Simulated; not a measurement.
# Br on Ti(0001): change of the work function

Aim: the work function of Ti(0001) at several coverages of Br (fcc site), and the dipole that each adsorbate carries.

Program: an electronic-structure code. Level of theory: plane-wave DFT, PBE, built-in PAW. Results are calculated unless marked as measured.

Most raw output is cut from this account.

## (1) The structure

The cell holds 4 atoms: 4 Ti. Cell: a = 2.950 Å, b = 2.950 Å, c = 25.027 Å, α = 90.0°, β = 90.0°, γ = 60.0°. Vacuum lies along c.

## (2) The clean slab

The bare slab comes first, as the zero from which every change is counted. The two lowest layers are held at bulk places and the upper ones relax. The dipole correction removes the false field that a one-sided slab makes across the periodic vacuum, so each face gets a flat vacuum level of its own.

Contents of input.yaml:

```yaml
crystal:
  lattice:
    - [2.95, 0.0, 0.0]
    - [1.475, 2.5547749412, 0.0]
    - [0.0, 0.0, 25.0269]
  atoms:
    - { symbol: Ti, position: [0.6666666667, 0.6666666667, 0.3596130564] }
    - { symbol: Ti, position: [0.0, 0.0, 0.4532043521] }
    - { symbol: Ti, position: [0.6666666667, 0.6666666667, 0.5467956479] }
    - { symbol: Ti, position: [0.0, 0.0, 0.6403869436] }
kpoints:
  mp_grid: { grid: [12, 12, 1] }
hamiltonian:
  xc: pbe
scf:
  occupations: { method: fermi_dirac, width: 0.1 }
  convergence: { dr2_threshold: 1.0e-08 }
efield:
  axis: 3
  dipole_correction: true
  ramp_position: 0.97
  ramp_width: 0.06
relax:
  f_tol: 0.02
  max_steps: 60
  constraints: [{ sites: [0, 1] }]
output:
  write_potential: true
  write_density: true
  volumetric_format: npy
```

Launch:

```
dft run input.yaml --threads 4 --pin off --max-ram 16384MiB --backend cpu --events-out ev --progress --plain --runs-dir out
```

Run time: 9.6 s. Hardware: 4 threads of Arm Neoverse V1, shared host; peak memory 0.51 GiB.

Relaxation path:

```tsv
step	energy less that of the first step (eV)	largest force component (eV/Å)
1	0.0000	0.6136
2	-0.0393	0.4318
3	-0.0561	0.0119
```

Forces are held to the 6 operations that the run works with; a distortion that breaks them can't arise in this run.

The atoms that moved most (Å):

```tsv
atom	dx	dy	dz	length
Ti4	0.000	0.000	-0.106	0.106
Ti3	0.000	0.000	0.068	0.068
```

This step gave:

| Property | Result |
| --- | --- |
| energy at zero smearing | -9996.7499 eV |
| work function, upper face | 4.373 eV |
| work function, lower face | 4.423 eV |
| dipole along the normal | 0.002104 e·Å |
| step between the vacuum levels | -0.05051 eV |

Running mean over 2.342 Å of the planar mean; the ramp of the sawtooth is left out. Table of electron's electrostatic potential energy less the Fermi level by z:

z (Å), electron's electrostatic potential energy less the Fermi level (eV) and a bar from the least value:
```
      3.5       4.42 ##############################
      4.0       4.42 ##############################
      4.5       4.42 ##############################
      5.0       4.40 ##############################
      5.5       4.36 ##############################
      6.0       4.24 ##############################
      6.5       3.89 #############################
      7.0       2.89 ##########################
      7.5       0.39 ####################
      8.0      -3.13 ###########
      8.5      -5.88 ####
      9.0      -6.74 ##
      9.5      -6.71 ##
     10.0      -6.59 ###
     10.5      -6.56 ###
     11.0      -6.58 ###
     11.5      -6.56 ###
     12.0      -6.38 ###
     12.5      -6.24 ####
     13.0      -6.32 ###
     13.5      -6.57 ###
     14.0      -6.94 ##
     14.5      -7.53 
     15.0      -7.68 
     15.5      -7.32 #
     16.0      -6.81 ##
     16.5      -5.57 #####
     17.0      -2.61 #############
     17.5       0.85 #####################
     18.0       3.07 ###########################
     18.5       3.92 #############################
     19.0       4.22 #############################
     19.5       4.32 ##############################
     20.0       4.36 ##############################
     20.5       4.37 ##############################
     21.0       4.37 ##############################
     21.5       4.37 ##############################
```

The relaxation took 3 steps and lowered the energy by 0.056 eV; the largest force on the free atoms ends at 0.012 eV/Å.

The work function of the upper face is 4.37 eV.

## (3) Adsorbate added, k-mesh 4×4×1, coverage 0.111 ML

System of this step: Br/Ti(0001). The cell holds 37 atoms: 36 Ti and 1 Br. Its edges and angles: a = 8.850 Å, b = 8.850 Å, c = 27.249 Å, α = 90.0°, β = 90.0°, γ = 60.0°. Vacuum lies along c.

The clean slab as it ended is repeated in the plane and the adsorbate is set on one face; the cell's size fixes the coverage, and the k-mesh shrinks with it to keep the sampling density about even. Adsorbate and upper layers relax, since the dipole depends on the height.

Contents of input.yaml:

```yaml
crystal:
  lattice:
    - [8.8500000001, 0.0, 0.0]
    - [4.425, 7.6643248235, 0.0]
    - [0.0, 0.0, 27.2486425666]
  atoms:
    - { symbol: Ti, position: [0.2222222222, 0.2222222222, 0.3302916825] }
    - { symbol: Ti, position: [0.0, 0.0, 0.4162519278] }
    - { symbol: Ti, position: [0.2222222222, 0.2222222222, 0.5047078503] }
    - { symbol: Ti, position: [0.0, 0.0, 0.5842962136] }
    - { symbol: Ti, position: [0.2222222222, 0.5555555556, 0.3302916825] }
    - { symbol: Ti, position: [0.0, 0.3333333333, 0.4162519278] }
    - { symbol: Ti, position: [0.2222222222, 0.5555555556, 0.5047078503] }
    - { symbol: Ti, position: [0.0, 0.3333333333, 0.5842962136] }
[... 25 atom lines left out ...]
    - { symbol: Ti, position: [0.6666666667, 0.6666666667, 0.4162519278] }
    - { symbol: Ti, position: [0.8888888889, 0.8888888889, 0.5047078503] }
    - { symbol: Ti, position: [0.6666666667, 0.6666666667, 0.5842962136] }
    - { symbol: Br, position: [0.1111111111, 0.1111111111, 0.6697083175] }
kpoints:
  mp_grid: { grid: [4, 4, 1] }
hamiltonian:
  xc: pbe
scf:
  occupations: { method: fermi_dirac, width: 0.1 }
  convergence: { dr2_threshold: 1.0e-08 }
efield:
  axis: 3
  dipole_correction: true
  ramp_position: 0.97
  ramp_width: 0.06
relax:
  f_tol: 0.02
  max_steps: 60
  constraints:
    - { sites: [0, 1, 4, 5, 8, 9, 12, 13, 16, 17, 20, 21, 24, 25, 28, 29, 32, 33] }
output:
  write_potential: true
  write_density: true
  volumetric_format: npy
```

Elapsed: 8.8 min, on 4 threads; peak memory 8 GiB; 24 min of CPU time.

This run has no spin polarisation although its electron count is odd.

Relaxation path:

```tsv
step	energy less that of the first step (eV)	largest force component (eV/Å)
1	0.0000	1.2665
2	-0.2878	0.5147
3	-0.3165	0.3414
4	-0.3261	0.0127
```

The run keeps the 6 symmetry operations that it works with, so distortions that break them were not tested.

The atoms that moved most (Å):

```tsv
atom	dx	dy	dz	length
Br37	0.000	0.000	-0.326	0.326
Ti4	-0.086	-0.049	0.033	0.104
Ti8	0.000	0.099	0.033	0.104
Ti16	0.086	-0.049	0.033	0.104
Ti23	0.000	0.000	-0.048	0.048
Ti35	0.000	0.000	-0.048	0.048
Ti31	0.000	-0.001	-0.048	0.048
Ti24	0.000	-0.044	-0.008	0.045
```

The relaxed structure:

```xyz
37
Lattice="8.8500 0.0000 0.0000 4.4250 7.6643 0.0000 0.0000 0.0000 27.2486" Properties=species:S:1:pos:R:3
Ti    2.9500    1.7032    9.0000
Ti    0.0000    0.0000   11.3423
Ti    2.9397    1.6972   13.7940
Ti   -0.0856   -0.0494   15.9538
Ti    4.4250    4.2580    9.0000
Ti    1.4750    2.5548   11.3423
Ti    4.4193    4.2613   13.7312
Ti    1.4750    2.6536   15.9538
Ti    5.9000    6.8127    9.0000
Ti    2.9500    5.1095   11.3423
Ti    5.9000    6.8247   13.7940
Ti    2.9354    5.1180   15.8883
Ti    5.9000    1.7032    9.0000
Ti    2.9500    0.0000   11.3423
Ti    5.9000    1.6966   13.7312
Ti    3.0356   -0.0494   15.9538
Ti    7.3750    4.2580    9.0000
Ti    4.4250    2.5548   11.3423
Ti    7.3807    4.2613   13.7312
Ti    4.4634    2.5770   15.9135
Ti    8.8500    6.8127    9.0000
Ti    5.9000    5.1095   11.3423
Ti    8.8495    6.8130   13.7045
Ti    5.9000    5.0652   15.9135
Ti    8.8500    1.7032    9.0000
Ti    5.9000    0.0000   11.3423
Ti    8.8603    1.6972   13.7940
Ti    5.9000   -0.0168   15.8883
Ti   10.3250    4.2580    9.0000
Ti    7.3750    2.5548   11.3423
Ti   10.3250    4.2574   13.7045
Ti    7.3366    2.5770   15.9135
Ti   11.8000    6.8127    9.0000
Ti    8.8500    5.1095   11.3423
Ti   11.8005    6.8130   13.7045
Ti    8.8646    5.1180   15.8883
Br    1.4750    0.8516   17.9225
```

Numbers from this step:

| Property | Result |
| --- | --- |
| energy at zero smearing | -92756.9944 eV |
| work function, upper face | 4.242 eV |
| work function, lower face | 4.422 eV |
| dipole along the normal | 0.06729 e·Å |
| step between the vacuum levels | -0.1795 eV |

Running mean over 2.342 Å of the planar mean; the ramp of the sawtooth is left out. The electron's electrostatic potential energy less the Fermi level by z:

```tsv
z (Å)	electron's electrostatic potential energy less the Fermi level (eV)
3.5	4.42
4.0	4.42
4.5	4.42
5.0	4.40
5.5	4.36
6.0	4.24
6.5	3.88
7.0	2.89
7.5	0.388
8.0	-3.13
8.5	-5.88
9.0	-6.74
9.5	-6.71
10.0	-6.60
10.5	-6.56
11.0	-6.58
11.5	-6.57
12.0	-6.42
12.5	-6.30
13.0	-6.36
13.5	-6.57
14.0	-6.92
14.5	-7.48
15.0	-7.61
15.5	-7.28
16.0	-6.86
16.5	-5.96
17.0	-3.52
17.5	-0.427
18.0	1.72
18.5	2.63
19.0	3.33
19.5	3.91
20.0	4.17
20.5	4.23
21.0	4.24
21.5	4.24
22.0	4.24
22.5	4.24
23.0	4.24
23.5	4.24
24.0	4.24
```

The relaxation took 4 steps and lowered the energy by 0.33 eV; the largest force on the free atoms ends at 0.013 eV/Å.

The covered face has 4.24 eV, -0.13 eV against the clean one; the bare back face has moved by -0.00 eV, a measure of how thin the slab is.

## (4) The covered slab, k-mesh 6×6×1, coverage 0.25 ML

System of this step: Br/Ti(0001). The cell holds 17 atoms: 16 Ti and 1 Br. Cell: a = 5.900 Å, b = 5.900 Å, c = 27.249 Å, α = 90.0°, β = 90.0°, γ = 60.0°. Vacuum lies along c.

Another coverage, to see how the dipoles act on each other as their distance changes.

Contents of input.yaml:

```yaml
crystal:
  lattice:
    - [5.9, 0.0, 0.0]
    - [2.95, 5.1095498824, 0.0]
    - [0.0, 0.0, 27.2486425666]
  atoms:
    - { symbol: Ti, position: [0.3333333333, 0.3333333333, 0.3302916825] }
    - { symbol: Ti, position: [0.0, 0.0, 0.4162519278] }
    - { symbol: Ti, position: [0.3333333333, 0.3333333333, 0.5047078503] }
    - { symbol: Ti, position: [0.0, 0.0, 0.5842962136] }
    - { symbol: Ti, position: [0.3333333333, 0.8333333333, 0.3302916825] }
    - { symbol: Ti, position: [0.0, 0.5, 0.4162519278] }
    - { symbol: Ti, position: [0.3333333333, 0.8333333333, 0.5047078503] }
    - { symbol: Ti, position: [0.0, 0.5, 0.5842962136] }
    - { symbol: Ti, position: [0.8333333333, 0.3333333333, 0.3302916825] }
    - { symbol: Ti, position: [0.5, 0.0, 0.4162519278] }
    - { symbol: Ti, position: [0.8333333333, 0.3333333333, 0.5047078503] }
    - { symbol: Ti, position: [0.5, 0.0, 0.5842962136] }
    - { symbol: Ti, position: [0.8333333333, 0.8333333333, 0.3302916825] }
    - { symbol: Ti, position: [0.5, 0.5, 0.4162519278] }
    - { symbol: Ti, position: [0.8333333333, 0.8333333333, 0.5047078503] }
    - { symbol: Ti, position: [0.5, 0.5, 0.5842962136] }
    - { symbol: Br, position: [0.1666666667, 0.1666666667, 0.6697083175] }
kpoints:
  mp_grid: { grid: [6, 6, 1] }
hamiltonian:
  xc: pbe
scf:
  occupations: { method: fermi_dirac, width: 0.1 }
  convergence: { dr2_threshold: 1.0e-08 }
efield:
  axis: 3
  dipole_correction: true
  ramp_position: 0.97
  ramp_width: 0.06
relax:
  f_tol: 0.02
  max_steps: 60
  constraints: [{ sites: [0, 1, 4, 5, 8, 9, 12, 13] }]
output:
  dos: { projected: true, e_range: [-8, 4] }
  write_potential: true
  write_density: true
  volumetric_format: npy
  elf: true
```

Run time: 94 s. Hardware: 4 threads; peak memory 2.4 GiB.

Step by step:

```tsv
step	energy less that of the first step (eV)	largest force component (eV/Å)
1	0.0000	1.2991
2	-0.3014	0.5979
3	-0.3366	0.3106
4	-0.3444	0.0163
```

The run keeps the 6 symmetry operations that it works with, so distortions that break them were not tested.

The atoms that moved most (Å):

```tsv
atom	dx	dy	dz	length
Br17	0.000	0.000	-0.331	0.331
Ti4	-0.080	-0.046	0.015	0.093
Ti8	0.000	0.092	0.015	0.093
Ti12	0.080	-0.046	0.015	0.093
Ti15	0.000	0.000	-0.080	0.080
Ti16	0.000	0.000	-0.023	0.023
Ti3	-0.017	-0.010	0.011	0.023
Ti7	0.000	0.019	0.011	0.023
```

The relaxed structure:

```cif
data_structure
_symmetry_space_group_name_H-M 'P 1'
_symmetry_Int_Tables_number 1
_cell_length_a 5.9000
_cell_length_b 5.9000
_cell_length_c 27.2486
_cell_angle_alpha 90.000
_cell_angle_beta 90.000
_cell_angle_gamma 60.000
_cell_volume 821.45
loop_
_atom_site_label
_atom_site_type_symbol
_atom_site_fract_x
_atom_site_fract_y
_atom_site_fract_z
_atom_site_occupancy
Ti1 Ti 0.33333 0.33333 0.33029 1
Ti2 Ti 0.00000 0.00000 0.41625 1
Ti3 Ti 0.33143 0.33143 0.50512 1
Ti4 Ti 0.99102 0.99102 0.58486 1
Ti5 Ti 0.33333 0.83333 0.33029 1
Ti6 Ti 0.00000 0.50000 0.41625 1
Ti7 Ti 0.33143 0.83715 0.50512 1
Ti8 Ti 0.99102 0.51797 0.58486 1
Ti9 Ti 0.83333 0.33333 0.33029 1
Ti10 Ti 0.50000 0.00000 0.41625 1
Ti11 Ti 0.83715 0.33143 0.50512 1
Ti12 Ti 0.51797 0.99102 0.58486 1
Ti13 Ti 0.83333 0.83333 0.33029 1
Ti14 Ti 0.50000 0.50000 0.41625 1
Ti15 Ti 0.83333 0.83333 0.50178 1
Ti16 Ti 0.50000 0.50000 0.58344 1
Br17 Br 0.16667 0.16667 0.65757 1
```

Numbers from this step:

```yaml
energy_at_zero_smearing: -42773.2702 eV
work_function_upper_face: 4.081 eV
work_function_lower_face: 4.419 eV
dipole_along_the_normal: 0.05623 e·Å
step_between_the_vacuum_levels: -0.3375 eV
```

The density of states has structure finer than the step of the table below, so its rows give means over 0.25 eV, whole bins alone (the curve runs from -8 to 0.81 eV). Peaks (eV: height): -0.840: 49.7, -0.750: 58.4, -0.660: 77.9, 0.210: 64.1, 0.300: 48.5, 0.360: 48.0, 0.660: 43.0.

Table of density of states by energy, zero at the Fermi level; means over each step:

energy (eV), density of states (states/eV a cell) and a bar:
```
    -6.00        0.0 
    -5.75        1.2 #
    -5.50        2.5 ##
    -5.25        6.7 #####
    -5.00        6.3 #####
    -4.75        9.2 #######
    -4.50        2.4 ##
    -4.25        3.2 ##
    -4.00        2.7 ##
    -3.75        3.6 ###
    -3.50        3.1 ##
    -3.25        4.3 ###
    -3.00        4.2 ###
    -2.75       10.9 ########
    -2.50        6.8 #####
    -2.25       17.6 #############
    -2.00       18.1 ##############
    -1.75       24.5 ##################
    -1.50       17.4 #############
    -1.25       16.8 #############
    -1.00       19.7 ###############
    -0.75       39.8 ##############################
    -0.50       14.5 ###########
    -0.25       22.8 #################
     0.00       30.0 #######################
     0.25       37.6 ############################
     0.50       31.2 ########################
```

Projected DOS per atom over height of the atomic layer and energy from the Fermi level. Layers: Ti4 Ti4 Ti4 Ti4 Br from below.

Ten even steps from '_' (0.0 states/eV) to '@' (5.7 states/eV), each cell a mean:
```
==--::--__
==::::--__
--....::__
::--::::__
::..::::__
........__
..::::::__
..::::..__
__________
__________
__________
__________
__________
________@@
________++
________==
__________
__________
__________
__________
__________
__________
```
Columns: height of the atomic layer (Å) from 9 to 17.9 (not evenly spaced); rows upwards: energy from the Fermi level (eV) from -7.96 to 0.745.

Valence density in the ca plane at fractional y = 0.000, with atoms of Ti within 0.2 Å of it. It is the smooth field of the valence electrons, not physical close to the nuclei.

Values in units of 1e0 e/Å³, 9 rows by 16 columns, each cell a mean:
```
0.2 0.3 4.7 1.2 0.2 0.2 2.0 5.0 0.2 0.0 0.0 0.0 0.0 0.0 0.0 0.0
0.4 0.2 0.4 0.2 0.3 0.3 0.3 0.5 0.1 0.0 0.0 0.0 0.0 0.0 0.0 0.0
0.5 0.2 0.2 0.2 0.3 0.3 0.2 0.3 0.1 0.0 0.0 0.0 0.0 0.0 0.0 0.0
0.2 0.3 3.4 0.9 0.2 0.2 1.5 3.8 0.1 0.0 0.0 0.0 0.0 0.0 0.0 0.0
0.2 0.4 7.3 1.9 0.2 0.2 2.5 6.3 0.2 0.1 0.0 0.0 0.0 0.0 0.0 0.0
0.3 0.2 1.6 0.5 0.2 0.3 0.5 1.1 0.3 0.3 0.1 0.0 0.0 0.0 0.0 0.0
0.5 0.2 0.2 0.2 0.4 0.5 0.2 0.2 0.5 0.6 0.1 0.0 0.0 0.0 0.0 0.0
0.3 0.2 0.9 0.3 0.2 0.3 0.3 0.6 0.3 0.4 0.1 0.0 0.0 0.0 0.0 0.0
0.2 0.4 6.6 1.7 0.2 0.2 2.1 5.4 0.2 0.1 0.0 0.0 0.0 0.0 0.0 0.0
```
Columns run along c (16.0 Å, from fractional 0.33 to 0.91 of the cell), rows up along a (5.9 Å). Atoms in or near the plane, at fractional coordinates: Ti at (0.42, 0.00), Ti at (0.58, 0.99), Ti at (0.42, 0.50), Ti at (0.58, 0.52).

Electrostatic potential energy in the ca plane at fractional y = 0.000, with atoms of Ti within 0.2 Å of it. With pseudopotentials it is smooth inside the atoms' cores, unlike the true potential.

Ten even steps from '0' (-35 eV) to '9' (6 eV), each cell a mean:
```
99987200048999998500015899999999999999999999
88888521368888888731147899999999999999999999
66788876788876688875678999999999999999999999
45789988899864578988889999999999999999999999
55789888888865678887789999999999999999999999
77888744578887788753358999999999999999999999
88987400158998898510026899999999999999999999
99987200037999998400015899999999999999999999
99987200048999998510026899999999999999999999
88888521368888888752357888999999999999999999
66788876789876678887788876789999999999999999
45789988899864468998888754689999999999999999
55789887889875578988888865789999999999999999
77888744578887788865578888899999999999999999
88987400158998898620137889999999999999999999
99987200037999998500015899999999999999999999
```
Columns run along c (16.0 Å, from fractional 0.33 to 0.91 of the cell; values clipped at the 3rd and 97th percentile), rows up along a (5.9 Å). Atoms in or near the plane, at fractional coordinates: Ti at (0.42, 0.00), Ti at (0.58, 0.99), Ti at (0.42, 0.50), Ti at (0.58, 0.52).

ELF in the ca plane at fractional y = 0.000, with atoms of Ti within 0.2 Å of it. It is the smooth field of the valence electrons, not physical close to the nuclei.

Values, 9 rows by 16 columns, each cell a mean:
```
0.43 0.31 0.48 0.33 0.44 0.50 0.36 0.46 0.11 0.07 0.03 0.00 0.00 0.00 0.00 0.00
0.18 0.28 0.22 0.27 0.17 0.19 0.27 0.24 0.28 0.11 0.01 0.00 0.00 0.00 0.00 0.00
0.20 0.30 0.22 0.31 0.17 0.18 0.31 0.22 0.35 0.13 0.01 0.00 0.00 0.00 0.00 0.00
0.33 0.29 0.47 0.29 0.36 0.41 0.32 0.48 0.11 0.06 0.02 0.00 0.00 0.00 0.00 0.00
0.61 0.37 0.37 0.39 0.59 0.66 0.39 0.42 0.20 0.38 0.17 0.02 0.00 0.00 0.00 0.00
0.22 0.26 0.36 0.24 0.26 0.28 0.25 0.29 0.51 0.79 0.46 0.06 0.00 0.00 0.00 0.00
0.22 0.32 0.25 0.36 0.19 0.20 0.36 0.20 0.70 0.87 0.59 0.09 0.00 0.00 0.00 0.00
0.19 0.26 0.29 0.24 0.21 0.22 0.25 0.22 0.57 0.82 0.50 0.07 0.00 0.00 0.00 0.00
0.56 0.35 0.41 0.37 0.55 0.62 0.38 0.45 0.25 0.49 0.23 0.02 0.00 0.00 0.00 0.00
```
Columns run along c (16.0 Å, from fractional 0.33 to 0.91 of the cell), rows up along a (5.9 Å). Atoms in or near the plane, at fractional coordinates: Ti at (0.42, 0.00), Ti at (0.58, 0.99), Ti at (0.42, 0.50), Ti at (0.58, 0.52).

The relaxation took 4 steps and lowered the energy by 0.34 eV; the largest force on the free atoms ends at 0.016 eV/Å.

By hand: a sheet of dipoles makes a step −p/(ε₀A) in the electron's potential. With e/ε₀ = 180.95 V·Å, p = 0.05623 e·Å and A = 30.15 Å², that is −180.95 × (0.05623) / 30.15 = -0.338 eV, and the two vacuum levels of the run differ by -0.338 eV.

The covered face has 4.08 eV, -0.29 eV against the clean one; the bare back face has moved by -0.00 eV, a measure of how thin the slab is.

[end of part 1 of 2]

[Logs are printed without paths, hosts, clocks, repeated set-up lines and the standing remarks that a program may print on its own settings, such as how far it seeks lower states.]

[Hosts, paths, dates, database ids (printed as entryN), source tags and the programs' standing remarks are cut or masked in the printed files.]

[Maps of the electrostatic potential energy from the program leave out the sawtooth potential of an applied field or a dipole correction, so their vacuum need not be flat; planar profiles and work functions include it.]

[The density of states shown here was stored with 400 of the rows of the run's finer table, so its peaks can read low, often by over a quarter, or be missed, and its means over a window can be off by a tenth or more.]
